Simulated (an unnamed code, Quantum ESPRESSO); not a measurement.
# The work function of Al(100), 5 layers, one monolayer of H on hollow sites, level by level, part 2 of 6

Aim: the work function of each face of Al(100), 5 layers, one monolayer of H on hollow sites, and how it moves with functional, pseudopotentials and boundary condition.

Quantum ESPRESSO 7.5; plane-wave DFT, PBE, GBRV ultrasoft pseudopotentials; geometry and cross-check by the unnamed code with PAW datasets.

So far. Step 2 (Geometry from the unnamed code):  Held were the atoms numbered 1, 2 and 3; the forces quoted are those on the free ones.

## Step 3: Ground state

The two faces differ, so the slab has a dipole. tefield with eamp = 0 and dipfield cancel the false field of the periodic images; the ramp (emaxpos, eopreg) must lie in the vacuum. pw.x drops all symmetry for this, which costs k-points.

Level of this step: plane-wave DFT, PBE, GBRV ultrasoft pseudopotentials (Quantum ESPRESSO 7.5).

File scf.in:

```
&control
  prefix = 'scf'
  outdir = './out'
  pseudo_dir = './pseudo'
  calculation = 'scf'
  tprnfor = .true.
  tefield = .true.
  dipfield = .true.
/
&system
  ibrav = 0
  nat = 6
  ntyp = 2
  ecutwfc = 40
  ecutrho = 200
  occupations = 'smearing'
  smearing = 'mv'
  degauss = 0.02
  edir = 3
  emaxpos = 0.97
  eopreg = 0.04
  eamp = 0.0
/
&electrons
  conv_thr = 1e-07
  mixing_beta = 0.4
  electron_maxstep = 120
  mixing_mode = 'local-TF'
/
ATOMIC_SPECIES
  Al  26.9815  al_pbe_v1.uspp.F.UPF
  H   1.0080  h_pbe_v1.4.uspp.F.UPF
CELL_PARAMETERS angstrom
  2.86378246380000 0.00000000000000 0.00000000000000
  0.00000000000000 2.86378246380000 0.00000000000000
  0.00000000000000 0.00000000000000 27.10000000000000
ATOMIC_POSITIONS crystal
  Al  0.000000000000 0.000000000000 0.306273062700
  Al  0.500000000000 0.500000000000 0.380996310000
  Al  0.000000000000 0.000000000000 0.455719557200
  Al  0.500000000000 0.500000000000 0.529603902486
  Al  0.000000000000 0.000000000000 0.605261358555
  H   0.500000000000 0.500000000000 0.632258402571
K_POINTS automatic
  8 8 1 0 0 0
```

Run with:

```bash
$ OMP_NUM_THREADS=1 mpirun -n 2 pw.x -nk 2 -in scf.in > scf.out
```

Log:

```text
Program PWSCF v.7.5 starts
[citation notice left out]

     Parallel version (MPI & OpenMP), running on       2 processor cores
     Number of MPI processes:                 2
     Threads/MPI process:                     1

     MPI processes distributed on     1 nodes
[...]
Current dimensions of program PWSCF are:
     Max number of different atomic species (ntypx) = 10
     Max number of k-points (npk) =  40000
     Max angular momentum in pseudopotentials (lmaxx) =  4
     Presently no symmetry can be used with electric field

     K-points division:     npool     =       2
     Subspace diagonalization in iterative solution of the eigenvalue problem:
     a serial algorithm will be used

     G-vector sticks info
     --------------------
     sticks:   dense  smooth     PW     G-vecs:    dense   smooth      PW
     Sum         473     373    121                71623    51267    9245

     Using Slab Decomposition

     bravais-lattice index     =            0
     lattice parameter (alat)  =       5.4118  a.u.
     unit-cell volume          =    1499.8435 (a.u.)^3
     number of atoms/cell      =            6
     number of atomic types    =            2
     number of electrons       =        16.00
     number of Kohn-Sham states=           12
     kinetic-energy cutoff     =      40.0000  Ry
     charge density cutoff     =     200.0000  Ry
     scf convergence threshold =      1.0E-07
     mixing beta               =       0.4000
     number of iterations used =            8  local-TF  mixing
     Exchange-correlation=  SLA  PW   PBX  PBC
                           (   1   4   3   4   0   0   0)

     celldm(1)=   5.411765  celldm(2)=   0.000000  celldm(3)=   0.000000
     celldm(4)=   0.000000  celldm(5)=   0.000000  celldm(6)=   0.000000

     crystal axes: (cart. coord. in units of alat)
               a(1) = (   1.000000   0.000000   0.000000 )
               a(2) = (   0.000000   1.000000   0.000000 )
               a(3) = (   0.000000   0.000000   9.463009 )

     reciprocal axes: (cart. coord. in units 2 pi/alat)
               b(1) = (  1.000000  0.000000  0.000000 )
               b(2) = (  0.000000  1.000000  0.000000 )
               b(3) = (  0.000000  0.000000  0.105675 )

     PseudoPot. # 1 for Al read from file:
     ./pseudo/al_pbe_v1.uspp.F.UPF
     Pseudo is Ultrasoft + core correction, Zval =  3.0
     Generated by new atomic code, or converted to UPF format
     Using radial grid of  893 points,  3 beta functions with:
                l(1) =   0
                l(2) =   1
                l(3) =   2
     Q(r) pseudized with  8 coefficients,  rinner =    0.900   0.900   0.900
                                                       0.900   0.900

     PseudoPot. # 2 for H  read from file:
     ./pseudo/h_pbe_v1.4.uspp.F.UPF
     Pseudo is Ultrasoft, Zval =  1.0
     Generated by new atomic code, or converted to UPF format
     Using radial grid of  615 points,  2 beta functions with:
                l(1) =   0
                l(2) =   0
     Q(r) pseudized with  8 coefficients,  rinner =    0.700

     atomic species   valence    mass     pseudopotential
     Al                3.00    26.98150     Al( 1.00)
     H                 1.00     1.00800     H ( 1.00)

     No symmetry found

   Cartesian axes

     site n.     atom                  positions (alat units)
         1        Al     tau(   1) = (   0.0000000   0.0000000   2.8982648  )
         2        Al     tau(   2) = (   0.5000000   0.5000000   3.6053716  )
         3        Al     tau(   3) = (   0.0000000   0.0000000   4.3124784  )
         4        Al     tau(   4) = (   0.5000000   0.5000000   5.0116466  )
         5        Al     tau(   5) = (   0.0000000   0.0000000   5.7275938  )
         6        H      tau(   6) = (   0.5000000   0.5000000   5.9830671  )

     number of k points=    34  Marzari-Vanderbilt smearing, width (Ry)=  0.0200
                       cart. coord. in units 2pi/alat
        k(    1) = (   0.0000000   0.0000000   0.0000000), wk =   0.0312500
        k(    2) = (   0.0000000   0.1250000   0.0000000), wk =   0.0625000
        k(    3) = (   0.0000000   0.2500000   0.0000000), wk =   0.0625000
        k(    4) = (   0.0000000   0.3750000   0.0000000), wk =   0.0625000
        k(    5) = (   0.0000000  -0.5000000   0.0000000), wk =   0.0312500
        k(    6) = (   0.1250000   0.0000000   0.0000000), wk =   0.0625000
        k(    7) = (   0.1250000   0.1250000   0.0000000), wk =   0.0625000
        k(    8) = (   0.1250000   0.2500000   0.0000000), wk =   0.0625000
        k(    9) = (   0.1250000   0.3750000   0.0000000), wk =   0.0625000
        k(   10) = (   0.1250000  -0.5000000   0.0000000), wk =   0.0625000
[...]
k(   34) = (  -0.5000000  -0.5000000   0.0000000), wk =   0.0312500

     Dense  grid:    71623 G-vectors     FFT dimensions: (  25,  25, 240)

     Smooth grid:    51267 G-vectors     FFT dimensions: (  24,  24, 216)

     Initial potential from superposition of free atoms

     starting charge      15.9877, renormalised to      16.0000

     negative rho (up, down):  2.254E-04 0.000E+00

     Adding external electric field

     Computed dipole along edir(3) :
        Dipole               -0.0069 Ry au,         -0.0175 Debye
        Dipole field         -0.0001 Ry au,

        Potential amp.        0.0057 Ry
        Total length         49.1631 bohr

     Starting wfcs are   21 randomized atomic wfcs

     Self-consistent Calculation

     iteration #  1     ecut=    40.00 Ry     beta= 0.40
     Davidson diagonalization with overlap
     ethr =  1.00E-02,  avg # of iterations =  3.0

     negative rho (up, down):  2.883E-06 0.000E+00

     Adding external electric field

     Computed dipole along edir(3) :
        Dipole               -0.0148 Ry au,         -0.0377 Debye
        Dipole field         -0.0001 Ry au,

        Potential amp.        0.0122 Ry
        Total length         49.1631 bohr

     total energy              =     -34.62187519 Ry
     estimated scf accuracy    <       0.35957344 Ry

     iteration #  2     ecut=    40.00 Ry     beta= 0.40
[...]
Dipole               -0.0355 Ry au,         -0.0903 Debye
[...]
iteration # 10     ecut=    40.00 Ry     beta= 0.40
[...]
negative rho (up, down):  1.036E-03 0.000E+00

[...]
Dipole                0.0200 Ry au,          0.0509 Debye
[...]
total energy              =     -34.59673533 Ry
     estimated scf accuracy    <       0.00482549 Ry

     iteration # 11     ecut=    40.00 Ry     beta= 0.40
[...]
negative rho (up, down):  1.643E-03 0.000E+00

[...]
Dipole                0.0461 Ry au,          0.1172 Debye
[...]
total energy              =     -34.59631255 Ry
     estimated scf accuracy    <       0.00281644 Ry

     iteration # 12     ecut=    40.00 Ry     beta= 0.40
[...]
negative rho (up, down):  2.057E-03 0.000E+00

[...]
Dipole                0.0397 Ry au,          0.1010 Debye
[...]
total energy              =     -34.59649819 Ry
     estimated scf accuracy    <       0.00023904 Ry

     iteration # 13     ecut=    40.00 Ry     beta= 0.40
[...]
negative rho (up, down):  2.414E-03 0.000E+00

[...]
Dipole                0.0344 Ry au,          0.0875 Debye
[...]
total energy              =     -34.59654959 Ry
     estimated scf accuracy    <       0.00020144 Ry

     iteration # 14     ecut=    40.00 Ry     beta= 0.40
[...]
negative rho (up, down):  7.267E-04 0.000E+00

[...]
Dipole                0.0327 Ry au,          0.0832 Debye
[...]
total energy              =     -34.59653564 Ry
     estimated scf accuracy    <       0.00005607 Ry

     iteration # 15     ecut=    40.00 Ry     beta= 0.40
[...]
negative rho (up, down):  6.529E-04 0.000E+00

[...]
Dipole                0.0310 Ry au,          0.0788 Debye
[...]
total energy              =     -34.59654242 Ry
     estimated scf accuracy    <       0.00002410 Ry

     iteration # 16     ecut=    40.00 Ry     beta= 0.40
[...]
negative rho (up, down):  4.075E-04 0.000E+00

[...]
Dipole                0.0290 Ry au,          0.0737 Debye
[...]
total energy              =     -34.59654073 Ry
     estimated scf accuracy    <       0.00000749 Ry

     iteration # 17     ecut=    40.00 Ry     beta= 0.40
[...]
negative rho (up, down):  3.010E-04 0.000E+00

[...]
Dipole                0.0287 Ry au,          0.0730 Debye
[...]
total energy              =     -34.59653984 Ry
     estimated scf accuracy    <       0.00000311 Ry

     iteration # 18     ecut=    40.00 Ry     beta= 0.40
[...]
negative rho (up, down):  3.031E-04 0.000E+00

[...]
Dipole                0.0282 Ry au,          0.0717 Debye
[...]
total energy              =     -34.59654039 Ry
     estimated scf accuracy    <       0.00000041 Ry

     iteration # 19     ecut=    40.00 Ry     beta= 0.40
[...]
negative rho (up, down):  2.866E-04 0.000E+00

[...]
Dipole                0.0286 Ry au,          0.0727 Debye
[...]
total energy              =     -34.59654021 Ry
     estimated scf accuracy    <       0.00000062 Ry

     iteration # 20     ecut=    40.00 Ry     beta= 0.40
[...]
negative rho (up, down):  2.829E-04 0.000E+00

[...]
Dipole                0.0285 Ry au,          0.0723 Debye
[...]
total energy              =     -34.59654026 Ry
     estimated scf accuracy    <       0.00000016 Ry

     iteration # 21     ecut=    40.00 Ry     beta= 0.40
[...]
negative rho (up, down):  2.910E-04 0.000E+00

[...]
Dipole                0.0280 Ry au,          0.0711 Debye
[...]
End of self-consistent calculation

          k = 0.0000 0.0000 0.0000 (  6479 PWs)   bands (ev):

   -10.4306  -9.7294  -8.4722  -6.5848  -4.2698  -2.0534   1.2436   3.2885
     4.1632   4.7643   4.9847   6.2806

          k = 0.0000 0.1250 0.0000 (  6455 PWs)   bands (ev):

   -10.1504  -9.4516  -8.1972  -6.3135  -4.0046  -1.7919   1.4976   2.8178
     3.3416   3.7390   4.3836   4.6568

          k = 0.0000 0.2500 0.0000 (  6429 PWs)   bands (ev):

    -9.3141  -8.6234  -7.3786  -5.5091  -3.2289  -1.0280  -0.5211   0.1884
     1.3804   2.3069   3.1357   4.4495

          k = 0.0000 0.3750 0.0000 (  6409 PWs)   bands (ev):

    -7.9394  -7.2699  -6.0542  -4.2826  -3.4359  -2.7289  -1.9213  -1.4020
     0.2850   0.3703   2.5452   3.6209

          k = 0.0000-0.5000 0.0000 (  6386 PWs)   bands (ev):

    -6.3546  -5.8748  -5.5534  -5.0683  -4.2755  -3.6441  -2.3703  -1.9328
    -0.0594   0.3011   2.1067   2.4334

          k = 0.1250 0.0000 0.0000 (  6455 PWs)   bands (ev):

   -10.1504  -9.4516  -8.1972  -6.3135  -4.0046  -1.7919   1.4976   2.8178
     3.3416   3.7390   4.3836   4.6568

[...]
the Fermi energy is     0.5140 ev

!    total energy              =     -34.59654023 Ry
     estimated scf accuracy    <       0.00000002 Ry
     smearing contrib. (-TS)   =      -0.00158101 Ry
     internal energy E=F+TS    =     -34.59495923 Ry

     The total energy is F=E-TS. E is the sum of the following terms:
     one-electron contribution =    -332.69272447 Ry
     hartree contribution      =     169.99619162 Ry
     xc contribution           =     -21.95742635 Ry
     ewald contribution        =     150.05899341 Ry
     electric field correction =       0.00000656 Ry

     convergence has been achieved in  21 iterations

     negative rho (up, down):  2.910E-04 0.000E+00

     Forces acting on atoms (cartesian axes, Ry/au):

     atom    1 type  1   force =    -0.00000006   -0.00000000   -0.00194608
     atom    2 type  1   force =     0.00000001    0.00000001    0.00562087
     atom    3 type  1   force =    -0.00000001    0.00000001   -0.00318722
     atom    4 type  1   force =    -0.00000000    0.00000001   -0.00090106
     atom    5 type  1   force =     0.00000007   -0.00000003   -0.00004129
     atom    6 type  2   force =    -0.00000002    0.00000000    0.00045478

     Total force =     0.006824     Total SCF correction =     0.000217

[...]
=------------------------------------------------------------------------------=
   JOB DONE.
=------------------------------------------------------------------------------=
[key lines of the parts left out:]
Dipole field          0.0002 Ry au,
```

Numbers from this step:

* free energy: -470.7099 eV
* Fermi energy: 0.514 eV
* dipole along the normal: 0.01480 e·Å

The run needed 21 iterations to bring the estimated error under 1e-07 Ry; the largest force on any atom, held or free, is 0.14 eV/Å.

## Step 4: Electrostatic potential

plot_num = 11 writes the bare and Hartree potential. It leaves out exchange and correlation, which fade slowly, so it flattens close to the surface.

File pot.in:

```
&inputpp
  prefix = 'scf'
  outdir = './out'
  filplot = 'pot.dat'
  plot_num = 11
/
```

Run with:

```bash
$ OMP_NUM_THREADS=1 mpirun -n 2 pp.x -in pot.in > pot.out
```

Log:

```text
[banner, memory and clock lines left out]
Program POST-PROC v.7.5 starts

          URL

     ./out/scf.save/

     IMPORTANT: XC functional enforced from input :
     Exchange-correlation= PBE
                           (   1   4   3   4   0   0   0)
     Any further DFT definition will be discarded
     Please, verify this is what you really want

     negative rho (up, down):  2.910E-04 0.000E+00

     Adding external electric field

     Computed dipole along edir(3) :
        Dipole                0.0280 Ry au,          0.0711 Debye
        Dipole field          0.0002 Ry au,

        Potential amp.       -0.0230 Ry
        Total length         49.1631 bohr

     Calling punch_plot, plot_num =  11

     Adding external electric field

     Computed dipole along edir(3) :
        Dipole                0.0280 Ry au,          0.0711 Debye
        Dipole field          0.0002 Ry au,

        Potential amp.       -0.0230 Ry
        Total length         49.1631 bohr

     Writing data to file  pot.dat
     Message from routine chdens:
     namelist plot not found or invalid, exiting
```

This step gave:

```
work function of the upper face                                       : 3.924 eV
slope of the potential above                                          : 5.66e-6 eV/Å
upper vacuum line continued to the top atoms, over the Fermi level    : 3.924 eV
work function of the lower face                                       : 4.250 eV
slope of the potential below                                          : -9.25e-5 eV/Å
lower vacuum line continued to the bottom atoms, over the Fermi level : 4.250 eV
```

The potential energy, planar mean oscillates, so the rows of the table below give means over windows of 2.03 Å about each position, cut where the curve ends. Its maxima inside the range that stand out by 2 % of the span (Å: eV): 9.3: -2.04, 11.3: -1.96, 13.3: -2.13, 15.4: -1.74. Its minima: 8.4: -11.8, 10.3: -11.9, 12.3: -11.9, 14.3: -12.0, 16.4: -12.3.

Electrostatic potential energy of an electron, with the sawtooth; zero at the Fermi level. Table of potential energy, planar mean by z; means over each step:

```csv
z (Å),"potential energy, planar mean (eV)"
1.01,4.24
3.04,4.25
5.08,4.22
7.11,-0.149
9.14,-6.72
11.17,-6.72
13.20,-6.91
15.23,-6.60
17.26,-4.02
19.29,3.84
21.32,3.92
23.35,3.92
25.38,3.92
```

Electrostatic potential energy in the ca plane at fractional y = 0.500, with atoms of Al and H within 0.2 Å of it. With pseudopotentials it is smooth inside the atoms' cores, unlike the true potential.

Ten even steps from '0' (-48 eV) to '9' (4 eV), each cell a mean:
```
99988899999999888999999999999999999999999999
99865678999998656789999999999999999999999999
98621158999987311589998789999999999999999999
98500047999986100379996379999999999999999999
98610048999986200479997589999999999999999999
98753478999997534689999899999999999999999999
99887789999998877899999999999999999999999999
99998999999999988999999999999999999999999999
```
Columns run along c (16.0 Å, from fractional 0.32 to 0.91 of the cell; values clipped at the 3rd and 97th percentile), rows up along a (2.9 Å). Atoms in or near the plane, at fractional coordinates: Al at (0.38, 0.50), Al at (0.53, 0.50), H at (0.63, 0.50).

The vacuum is flat to 0.1 meV/Å, so its level is well defined. Inside the slab the curve depends on the local part of the pseudopotentials; only the vacuum level has a meaning of its own.

## Step 5: Macroscopic average

average.x takes the planar mean and smooths it over a window of one repeat.

File avg.in:

```
1
pot.dat
1.0
535
3
3.8266954024
```

Run with:

```bash
$ OMP_NUM_THREADS=1 average.x < avg.in > avg.out
```

Log:

```text
[banner, memory and clock lines left out]
Program AVERAGE v.7.5 starts

          URL

     Reading header from file  pot.dat
     Reading data from file  pot.dat
     Output written to file avg.dat

[...]
```

This step gave:

- average.x's running mean inside the slab, on the run's own zero: -6.200 eV
- mean potential by an exact Fourier window inside the slab, on the run's own zero: -6.201 eV

The potential energy (planar mean) oscillates, so the rows of the table below give means over windows of 2.03 Å about each position, cut where the curve ends. Its maxima inside the range that stand out by 2 % of the span (Å: eV): 9.3: -2.02, 11.3: -1.92, 13.4: -2.13, 15.4: -1.75. Its minima: 8.3: -11.8, 10.3: -11.9, 12.4: -12.0, 14.4: -12.0, 16.4: -12.4.

Electrostatic potential energy of an electron, with the sawtooth; zero at the Fermi level; window 2.0250 Å. Potential energy against z; means over each step:

```csv
z (Å),planar mean (eV),running mean (eV)
1.01,4.24,4.23
3.04,4.25,4.25
5.08,4.22,4.16
7.11,-0.149,-0.589
9.14,-6.72,-6.63
11.17,-6.72,-6.71
13.20,-6.91,-6.83
15.23,-6.60,-6.74
17.26,-4.02,-3.40
19.29,3.84,3.69
21.32,3.92,3.92
23.35,3.92,3.92
25.38,3.92,3.94
```

Where the running mean is not flat inside, average.x's window, rounded to the grid, doesn't match the spacings there.

(Continued in part 3 of 6.)

[Logs are printed without paths, hosts, clocks, repeated set-up lines and the standing remarks that a program may print on its own settings, such as how far it seeks lower states.]

[Hosts, paths, dates, database ids (printed as entryN), source tags and the programs' standing remarks are cut or masked in the printed files.]

[Maps of the electrostatic potential energy from the unnamed code leave out the sawtooth potential of an applied field or a dipole correction, so their vacuum need not be flat; planar profiles and work functions include it.]
